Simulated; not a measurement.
# λ, α²F and ρ(T) of MoW in the B2 ordering

Question: is the lattice of MoW in the B2 ordering stable, and if so, what are its coupling constant and resistivity?

Method: DFT PBE, scalar-relativistic, plane waves, PAW, in the first sound run; inputs show where later runs differ.

The structure was built from a prototype and need not be the compound's stable phase.

**1. Starting point**

Symmetry: Pm-3m, No. 221, cubic system. Conventional cell: a = 3.155 Å, b = 3.155 Å, c = 3.155 Å, α = 90.00°, β = 90.00°, γ = 90.00°. Nearest to Mo lie 8 W at 2.73 Å. Nearest to W lie 8 Mo at 2.73 Å. Farther neighbours are not listed.

**2. Relaxing cell and atoms**

The structure is brought to rest under this functional.

input.yaml reads:

```yaml
crystal:
  lattice:
    - [3.15501, 0.0, 0.0]
    - [0.0, 3.15501, 0.0]
    - [0.0, 0.0, 3.15501]
  atoms:
    - { symbol: Mo, position: [0.0, 0.0, 0.0] }
    - { symbol: W, position: [0.5, 0.5, 0.5] }
kpoints:
  mp_grid: { grid: [10, 10, 10] }
hamiltonian:
  xc: pbe
scf:
  occupations: { method: gaussian, width: 0.1 }
output:
  forces: true
  stress: true
  eigenvalues: true
  write_density: true
  write_potential: true
  elf: true
  volumetric_format: npy
relax:
  adjacent_minimum: "off"
  f_tol: 0.005
  max_steps: 80
  cell: { stress_tol: 0.05 }
```

Started as:

```sh
$ dft run input.yaml --threads 4 --pin off --max-ram 8192MiB --backend cpu --events-out ev --progress --plain --runs-dir out
```

Numbers of over 12 decimals in the logs are rounded to 6 here.

What it wrote:

```text
Engine: dft, x86_64-unknown-linux-gnu
Pseudopotentials: kind: paw
Pseudopotential: Mo, paw, valence charge 14, recommended cutoff 420 eV (normal), Mo.paw
Pseudopotential: W, paw, valence charge 14, recommended cutoff 420 eV (normal), W.paw
Functional definition: PBE
  parameter kappa = 0.804
  parameter beta = 0.066725
  exchange = pbe_x(kappa = kappa, mu = beta*pi^2/3)
  correlation = pbe_c(beta = beta)
Crystal: 2 atoms, lattice volume = 31.405 Å³
Basis set: ecut = 420 eV, 619 PW (Γ), exchange–correlation on 48×48×48 points (8 copies of the dense FFT grid, shifted against one another)
Bands: 18, of which v1, the nominal top of the filled ones, is band 14 counted from 1 (13 counted from 0)
Symmetry: 48 space group operations
Space group: Pm-3m (ITA 221), of the structure as read, at distance tolerance 3.2e-5 Å
k-points: 56 of 1000
Non-local potential: Mo, projectors of the file, l = 0: 3, l = 1: 2, l = 2: 2, l = 3: 1
Non-local potential: W, projectors of the file, l = 0: 3, l = 1: 2, l = 2: 2, l = 3: 1
PAW form: soft (Blöchl's): semilocal exchange-correlation on the pseudo side does not see the compensation charge
PAW one-centre angular grid: Mo, 590 points (default); XC on 64 Gauss nodes
PAW one-centre angular grid: W, 590 points (default); XC on 64 Gauss nodes
Initial density: superposition of atomic densities (neutral atoms: chi_scale 0, normalization atom), corrected by the library's trained network
Initial wavefunctions: pseudopotential atomic-orbital guess
Functional: x = pbe(κ = 0.804, μ = 0.219515), c = pbe(β = 0.066725)
SCF iter   1: F=—  HF=-15340.858568 eV  |F-HF|=—  |Δ(HF+E_count)|=         —  Δρ=4.78e-3  dr2=1.31e-2  ethr=1.77e-3  ⟨swp⟩=5.0  Hψ=4247  notcnv=0
preconditioner: auto → none  [metal: Δε(μ)=0.086 eV  Ē_g=5.139 eV  σ=0.100 eV  W_gap=0.42  n_scr=6 (ndim 8)  ℏωp=23.0 eV  f_vac=0.000  D(μ)=1.12/eV (n_scr^D=6)  sad-step TF]
SCF iter   2: F=—  HF=-15340.858896 eV  |F-HF|=—  |Δ(HF+E_count)|=   3.29e-4  Δρ=3.62e-3  dr2=8.02e-3  ethr=4.68e-5  ⟨swp⟩=1.3  Hψ=1488  notcnv=0
SCF iter   3: F=—  HF=-15340.858077 eV  |F-HF|=—  |Δ(HF+E_count)|=   8.19e-4  Δρ=6.04e-4  dr2=1.33e-4  ethr=2.86e-5  ⟨swp⟩=1.7  Hψ=1054  notcnv=0
SCF iter   4: F=—  HF=-15340.858068 eV  |F-HF|=—  |Δ(HF+E_count)|=   9.05e-6  Δρ=2.53e-4  dr2=2.22e-5  ethr=4.75e-7  ⟨swp⟩=2.7  Hψ=1735  notcnv=0
SCF iter   5: F=—  HF=-15340.858059 eV  |F-HF|=—  |Δ(HF+E_count)|=   8.73e-6  Δρ=4.37e-5  dr2=5.91e-7  ethr=7.92e-8  ⟨swp⟩=3.0  Hψ=1743  notcnv=0
SCF iter   6: F=-15340.858059 eV  HF=-15340.858059 eV  |F-HF|=9.82e-11  |Δ(HF+E_count)|=   1.16e-7  Δρ=5.49e-6  dr2=2.85e-9  ethr=3.57e-10  ⟨swp⟩=9.6  Hψ=6819  notcnv=0
SCF 1 converged in 6 iterations: F = -15340.858059 eV  dr2 = 2.85e-9
  greatest PAW one-centre occupation: 1.000 electrons in one spin orbital (limit 2), on the W atom at site 1 (counted from 0), in its partial waves of l = 0
relax step   1: F+E_penalty+E_count = -15340.85805900 eV  Δ(F+E_penalty+E_count) = +0.000e0 eV  max|allowed force component| = 1.814e-29 eV/Å  Δτ_max = 0.0000 Å  P = +4.787 GPa  Ω = 31.405 Å³  (6 SCF iters, dr2 threshold 1.00e-7 eV, accepted)
Crystal: 2 atoms, lattice volume = 33.235 Å³
Initial density: handed on by an earlier stage of this run
Initial wavefunctions: those handed on with the density
iter 1 solved again at ethr=6.07e-5 eV; its pass at ethr=3.10e-3 eV (dr2=1.70e-2 eV) is discarded
SCF iter   1: F=—  HF=-15340.822180 eV  |F-HF|=—  |Δ(HF+E_count)|=         —  Δρ=5.27e-3  dr2=1.70e-2  ethr=6.07e-5  ⟨swp⟩=1.0  Hψ=5636  notcnv=0
preconditioner: auto → none  [metal: Δε(μ)=0.103 eV  Ē_g=4.820 eV  σ=0.100 eV  W_gap=0.44  n_scr=6 (ndim 8)  ℏωp=22.3 eV  f_vac=0.000  D(μ)=0.93/eV (n_scr^D=6)]
SCF iter   2: F=—  HF=-15340.821086 eV  |F-HF|=—  |Δ(HF+E_count)|=   1.09e-3  Δρ=2.32e-3  dr2=2.96e-3  ethr=6.07e-5  ⟨swp⟩=1.1  Hψ=1012  notcnv=0
SCF iter   3: F=—  HF=-15340.820928 eV  |F-HF|=—  |Δ(HF+E_count)|=   1.59e-4  Δρ=2.30e-4  dr2=1.29e-5  ethr=1.06e-5  ⟨swp⟩=1.6  Hψ=1049  notcnv=0
SCF iter   4: F=—  HF=-15340.820932 eV  |F-HF|=—  |Δ(HF+E_count)|=   4.75e-6  Δρ=4.22e-5  dr2=4.87e-7  ethr=4.60e-8  ⟨swp⟩=2.1  Hψ=1366  notcnv=0
iter 5 did not close the SCF: its close was put off for the readings that it lacked (scf_convergence_deferred on its scf_iter line)
SCF iter   5: F=-15340.820932 eV  HF=-15340.820932 eV  |F-HF|=1.80e-8  |Δ(HF+E_count)|=   4.37e-9  Δρ=9.17e-6  dr2=2.32e-8  ethr=1.74e-9  ⟨swp⟩=2.0  Hψ=1512  notcnv=0
SCF iter   6: F=-15340.820932 eV  HF=-15340.820932 eV  |F-HF|=1.82e-12  |Δ(HF+E_count)|=   4.31e-9  Δρ=1.02e-6  dr2=1.23e-10  ethr=8.29e-11  ⟨swp⟩=5.2  Hψ=5580  notcnv=0
SCF 2 converged in 6 iterations: F = -15340.820932 eV  dr2 = 1.23e-10
relax step   2: F+E_penalty+E_count = -15340.82093225 eV  Δ(F+E_penalty+E_count) = +3.713e-2 eV  max|allowed force component| = 1.972e-30 eV/Å  Δτ_max = 0.0000 Å  P = -10.431 GPa  Ω = 33.235 Å³  energy of the carried Pulay correction = -6.995e-4 eV  (6 SCF iters, dr2 threshold 2.00e-7 eV, rejected (line search))
Crystal: 2 atoms, lattice volume = 31.959 Å³
iter 1 solved again at ethr=2.60e-5 eV; its pass at ethr=3.10e-3 eV (dr2=7.27e-3 eV) is discarded
SCF iter   1: F=—  HF=-15340.866044 eV  |F-HF|=—  |Δ(HF+E_count)|=         —  Δρ=3.55e-3  dr2=7.09e-3  ethr=2.60e-5  ⟨swp⟩=1.0  Hψ=5600  notcnv=0
preconditioner: auto → none  [metal: Δε(μ)=0.099 eV  Ē_g=5.038 eV  σ=0.100 eV  W_gap=0.47  n_scr=6 (ndim 8)  ℏωp=22.8 eV  f_vac=0.000  D(μ)=0.93/eV (n_scr^D=6)]
SCF iter   2: F=—  HF=-15340.865561 eV  |F-HF|=—  |Δ(HF+E_count)|=   4.83e-4  Δρ=1.56e-3  dr2=1.21e-3  ethr=2.53e-5  ⟨swp⟩=1.1  Hψ=1012  notcnv=0
SCF iter   3: F=—  HF=-15340.865489 eV  |F-HF|=—  |Δ(HF+E_count)|=   7.19e-5  Δρ=1.60e-4  dr2=6.72e-6  ethr=4.34e-6  ⟨swp⟩=1.5  Hψ=1042  notcnv=0
SCF iter   4: F=—  HF=-15340.865489 eV  |F-HF|=—  |Δ(HF+E_count)|=   1.22e-7  Δρ=2.89e-5  dr2=1.15e-7  ethr=2.40e-8  ⟨swp⟩=2.1  Hψ=1337  notcnv=0
SCF iter   5: F=—  HF=-15340.865489 eV  |F-HF|=—  |Δ(HF+E_count)|=   4.21e-7  Δρ=5.47e-6  dr2=7.35e-9  ethr=4.12e-10  ⟨swp⟩=2.1  Hψ=1567  notcnv=0
SCF iter   6: F=—  HF=-15340.865489 eV  |F-HF|=—  |Δ(HF+E_count)|=   1.24e-9  Δρ=4.53e-7  dr2=3.32e-11  ethr=2.62e-11  ⟨swp⟩=2.5  Hψ=1756  notcnv=0
SCF iter   7: F=-15340.865489 eV  HF=-15340.865489 eV  |F-HF|=3.64e-12  |Δ(HF+E_count)|=    0.00e0  Δρ=8.15e-8  dr2=9.01e-13  ethr=1.00e-12  ⟨swp⟩=5.5  Hψ=3995  notcnv=0
SCF 3 converged in 7 iterations: F = -15340.865489 eV  dr2 = 9.01e-13
relax step   3: F+E_penalty+E_count = -15340.86548880 eV  Δ(F+E_penalty+E_count) = -7.430e-3 eV  max|allowed force component| = 6.258e-29 eV/Å  Δτ_max = 0.0000 Å  P = -0.288 GPa  Ω = 31.959 Å³  energy of the carried Pulay correction = -2.158e-4 eV  (7 SCF iters, accepted)
[...]
relax step   4: F+E_penalty+E_count = -15340.86553057 eV  Δ(F+E_penalty+E_count) = -4.177e-5 eV  max|allowed force component| = 2.432e-30 eV/Å  Δτ_max = 0.0000 Å  P = -0.007 GPa  Ω = 31.927 Å³  energy of the carried Pulay correction = -2.035e-4 eV  (6 SCF iters, dr2 threshold 2.00e-7 eV, accepted)
Initial wavefunctions: pseudopotential atomic-orbital guess (no wavefunctions were taken with the density)
iter 1 solved again at ethr=2.76e-8 eV; its pass at ethr=3.10e-3 eV (dr2=7.71e-6 eV) is discarded
SCF iter   1: F=—  HF=-15340.865726 eV  |F-HF|=—  |Δ(HF+E_count)|=         —  Δρ=4.20e-5  dr2=8.13e-8  ethr=2.76e-8  ⟨swp⟩=3.2  Hψ=7252  notcnv=0
preconditioner: auto → none  [metal: Δε(μ)=0.078 eV  Ē_g=5.044 eV  σ=0.100 eV  W_gap=0.38  n_scr=6 (ndim 8)  ℏωp=22.8 eV  f_vac=0.000  D(μ)=0.98/eV (n_scr^D=6)]
SCF iter   2: F=—  HF=-15340.865724 eV  |F-HF|=—  |Δ(HF+E_count)|=   1.74e-6  Δρ=2.02e-5  dr2=1.70e-8  ethr=2.90e-10  ⟨swp⟩=2.7  Hψ=1842  notcnv=0
SCF iter   3: F=—  HF=-15340.865724 eV  |F-HF|=—  |Δ(HF+E_count)|=   9.97e-9  Δρ=1.67e-6  dr2=3.13e-10  ethr=6.05e-11  ⟨swp⟩=2.8  Hψ=1835  notcnv=0
SCF iter   4: F=—  HF=-15340.865724 eV  |F-HF|=—  |Δ(HF+E_count)|=  9.82e-11  Δρ=4.53e-7  dr2=2.40e-11  ethr=1.12e-12  ⟨swp⟩=2.0  Hψ=1736  notcnv=0
iter 5 did not close the SCF: its close was put off for the readings that it lacked (scf_convergence_deferred on its scf_iter line)
SCF iter   5: F=-15340.865724 eV  HF=-15340.865724 eV  |F-HF|=3.64e-12  |Δ(HF+E_count)|=  3.64e-12  Δρ=7.03e-8  dr2=4.61e-13  ethr=1.00e-12  ⟨swp⟩=1.0  Hψ=1008  notcnv=0
iter 6 did not close the SCF: its close was put off for the readings that it lacked (scf_convergence_deferred on its scf_iter line)
SCF iter   6: F=-15340.865724 eV  HF=-15340.865724 eV  |F-HF|=3.64e-12  |Δ(HF+E_count)|=    0.00e0  Δρ=1.02e-8  dr2=1.72e-14  ethr=1.00e-12  ⟨swp⟩=1.0  Hψ=1008  notcnv=0
iter 7 did not close the SCF: its close was put off for the readings that it lacked (scf_convergence_deferred on its scf_iter line)
SCF iter   7: F=-15340.865724 eV  HF=-15340.865724 eV  |F-HF|=1.82e-12  |Δ(HF+E_count)|=  1.82e-12  Δρ=5.84e-10  dr2=5.87e-17  ethr=1.00e-12  ⟨swp⟩=1.0  Hψ=1008  notcnv=0
iter 8 did not close the SCF: its close was put off for the readings that it lacked (scf_convergence_deferred on its scf_iter line)
SCF iter   8: F=-15340.865724 eV  HF=-15340.865724 eV  |F-HF|=7.28e-12  |Δ(HF+E_count)|=  3.64e-12  Δρ=2.26e-10  dr2=1.18e-17  ethr=1.00e-12  ⟨swp⟩=1.0  Hψ=1008  notcnv=0
SCF iter   9: F=-15340.865724 eV  HF=-15340.865724 eV  |F-HF|=5.46e-12  |Δ(HF+E_count)|=  5.46e-12  Δρ=7.49e-11  dr2=8.14e-19  ethr=1.00e-12  ⟨swp⟩=1.8  Hψ=2315  notcnv=0
SCF 5 converged in 9 iterations: F = -15340.865724 eV  dr2 = 8.14e-19
relax step   5: F+E_penalty+E_count = -15340.86572437 eV  Δ(F+E_penalty+E_count) = -1.938e-4 eV  max|allowed force component| = 1.183e-30 eV/Å  Δτ_max = 0.0000 Å  P = -0.009 GPa  Ω = 31.927 Å³  stress off target by 9.24e-3 GPa  SCF on the basis re-selected at this cell (its energy is not comparable with the rows above)  (9 SCF iters)
basis re-selected at this cell: Δ(F+E_penalty+E_count) = -1.938e-4 eV, ΔP = -0.002 GPa vs the last step (what re-selecting the basis moved, of the pressure what is left beyond the Pulay correction that the steps carried, after the strain that the cell walked since its last selection, with what the two solves' SCF thresholds leave and, on support functions, any second-order correction that the steps lacked; it is no m [...]
SCF converged after 9 iterations
Free energy (F): -15340.865724 eV
Harris-Foulkes:  -15340.865724 eV  (|F-HF|=5.46e-12)
Internal energy: -15340.860843 eV  (E = F + TS)
E sigma→0 (E₀):  -15340.863284 eV
Entropy (-TS):   -0.004882 eV (-2.441 meV/atom)
Fermi energy:    21.520973 eV
--- Per-component energies (eV) ---
  E_band       = -145.730879
  E_kinetic    = 889.712192
  E_local      = -1401.749500  (includes V_loc(G=0)·N_el)
  E_nonlocal   = 142.734286
  E_hartree    = 479.819857
  E_xc         = -450.245234
  E_vxc        = -467.572915  (∫ρ·V_xc dr)
  E_paw        = -11763.460582  (= ΣΔE_a)
  E_vpaw       = -268.494635  (= ΣTr[D̂ρ^β])
  E_aug_tail   = -0.000021  (compensation charges beyond the density's cutoff)
  E_ewald      = -3237.671841
  E_smearing   = -0.004882  (= −TS)
  E_closure    = -0.000000  (closes the sum)
  Σ components = -15340.865724   (vs F -15340.865724, Δ=0.00e0)
--- Forces (eV/Å), atoms counted from 1 ---
  atom   1  Mo     0.00000000    -0.00000000     0.00000000
  atom   2  W     -0.00000000    -0.00000000    -0.00000000
  max |Σ_I F_I| component: 3.94e-30 eV/Å
--- Stress (GPa, compression-positive) ---
       -0.009235       0.000000      -0.000000
        0.000000      -0.009235      -0.000000
       -0.000000      -0.000000      -0.009235
  P = ⅓ Tr σ = -0.0092 GPa (-0.092 kbar)
--- Band table (eV; the first three rows and the last of 56) ---
  k-point 0: bands = [... 10 lower, 15.9951, 20.2351, 20.2351, 20.2351, 23.4291, 23.4291, 25.9950, 25.9950]
  k-point 1: bands = [... 10 lower, 16.1833, 20.2170, 20.2170, 20.3373, 23.1087, 23.5406, 25.2475, 25.2475]
  k-point 2: bands = [... 10 lower, 16.6831, 20.1976, 20.1976, 20.6397, 22.2699, 23.8474, 23.9295, 23.9295]
  k-point 55: bands = [... 10 lower, 18.6917, 18.8434, 18.8434, 18.8434, 23.9111, 23.9111, 24.7575, 24.7575]
--- Relaxed structure (4 steps of the walk, 3 accepted, 1 SCFs on fresh bases) ---
  F+E_penalty+E_count = -15340.86572437 eV   max|allowed force component| = 1.183e-30 eV/Å   (the final SCF, on the basis selected at the relaxed cell)
  cell:  # Å, volume = 31.9268 Å³
    - [3.172378, 0, 0]
    - [0, 3.172378, 0.0]
    - [0, 0.0, 3.172378]
  atoms:
    - { symbol: Mo, position: [0, 0, 0] }
    - { symbol: W, position: [0.5, 0.5, 0.5] }
```

Elapsed: 2.7 s, on 4 threads of Intel Xeon Platinum 8375C at 2.90GHz (Ice Lake), shared host; peak memory 0.42 GiB; 8.8 s of CPU time.

Relaxation path:

```tsv
step	energy less that of the first step (eV)	largest force component (eV/Å)	pressure (GPa)	volume (Å³)
1	0.0000	0.0000	4.79	31.41
2	0.0371	0.0000	-10.43	33.23
3	-0.0074	0.0000	-0.29	31.96
4	-0.0075	0.0000	-0.01	31.93
5*	-0.0077	0.0000	-0.01	31.93
```

Relaxation steps marked * repeat the geometry before them on a plane-wave basis chosen anew for their cell, so energy and pressure can jump there. Relaxation step 2 was tried and not accepted.

The run keeps the 48 symmetry operations that it works with, so distortions that break them were not tested.

```tsv
conventional cell, symmetrised	before	after	change
a (Å)	3.155	3.172	+0.6 %
b (Å)	3.155	3.172	+0.6 %
c (Å)	3.155	3.172	+0.6 %
volume (Å³/atom)	15.70	15.96	+1.7 %
```

The relaxed structure:

```xyz
2
Lattice="3.1724 0.0000 0.0000 0.0000 3.1724 0.0000 0.0000 0.0000 3.1724" Properties=species:S:1:pos:R:3 pbc="T T T"
Mo    0.0000    0.0000    0.0000
W     1.5862    1.5862    1.5862
```

Numbers from this step:

* pressure: -0.009235 GPa
* volume per atom: 15.96 Å³
* metallic on mesh: yes
* gap on the k-mesh: 0 eV

Valence density in the ac plane at fractional y = 0.000, with atoms of Mo within 0.2 Å of it. It is the smooth field of the valence electrons, not physical close to the nuclei.

Ten even steps from '0' (0.2 e/Å³) to '9' (6.6 e/Å³):
```
9985100000001589
9863100000001368
5531000000000135
2110000000000011
0000000000000000
0000000000000000
0000000000000000
0000000000000000
0000000000000000
0000000000000000
0000000000000000
2110000000000011
5531000000000135
9863100000001368
9985100000001589
9995200000002599
```
Columns run along a (3.2 Å), rows up along c (3.2 Å). Atoms in or near the plane, at fractional coordinates: Mo at (0.00, 0.00).

Electrostatic potential energy in the ac plane at fractional y = 0.000, with atoms of Mo within 0.2 Å of it. With pseudopotentials it is smooth inside the atoms' cores, unlike the true potential.

Values in eV, 16 rows by 16 columns:
```
-63 -63 -51 -33 -10   8  17  21  22  21  17   8 -10 -33 -51 -63
-55 -51 -40 -22  -3  12  19  22  22  22  19  12  -3 -22 -40 -51
-37 -33 -22  -7   7  16  20  22  23  22  20  16   7  -7 -22 -33
-13 -10  -3   7  15  19  21  22  23  22  21  19  15   7  -3 -10
  7   8  12  16  19  21  22  22  23  22  22  21  19  16  12   8
 17  17  19  20  21  22  22  22  22  22  22  22  21  20  19  17
 21  21  22  22  22  22  22  22  22  22  22  22  22  22  22  21
 22  22  22  23  23  23  22  22  22  22  22  23  23  23  22  22
 21  21  22  22  22  22  22  22  22  22  22  22  22  22  22  21
 17  17  19  20  21  22  22  22  22  22  22  22  21  20  19  17
  7   8  12  16  19  21  22  22  23  22  22  21  19  16  12   8
-13 -10  -3   7  15  19  21  22  23  22  21  19  15   7  -3 -10
-37 -33 -22  -7   7  16  20  22  23  22  20  16   7  -7 -22 -33
-55 -51 -40 -22  -3  12  19  22  22  22  19  12  -3 -22 -40 -51
-63 -63 -51 -33 -10   8  17  21  22  21  17   8 -10 -33 -51 -63
-63 -63 -55 -37 -13   7  17  21  22  21  17   7 -13 -37 -55 -63
```
Columns run along a (3.2 Å; values clipped at the 3rd and 97th percentile), rows up along c (3.2 Å). Atoms in or near the plane, at fractional coordinates: Mo at (0.00, 0.00).

ELF in the ac plane at fractional y = 0.000, with atoms of Mo within 0.2 Å of it. It is the smooth field of the valence electrons, not physical close to the nuclei.

Ten even steps from '0' (0.14) to '9' (0.75):
```
4699400232004996
8998301343103899
9985212454212589
5432124555421234
0001235555532100
0012455555554210
1234555444555432
3345555444555543
1234555444555432
0012455555554210
0001235555532100
5432124555421234
9985212454212589
8998301343103899
4699400232004996
1489500131005984
```
Columns run along a (3.2 Å), rows up along c (3.2 Å). Atoms in or near the plane, at fractional coordinates: Mo at (0.00, 0.00).

The largest force is now zero by symmetry and the largest stress component 0.0092 GPa, small enough for phonons.

(Continued in part 2 of 4.)

[Logs are printed without paths, hosts, clocks, repeated set-up lines and the standing remarks that a program may print on its own settings, such as how far it seeks lower states.]

[Hosts, paths, dates, database ids (printed as entryN), source tags and the programs' standing remarks are cut or masked in the printed files.]
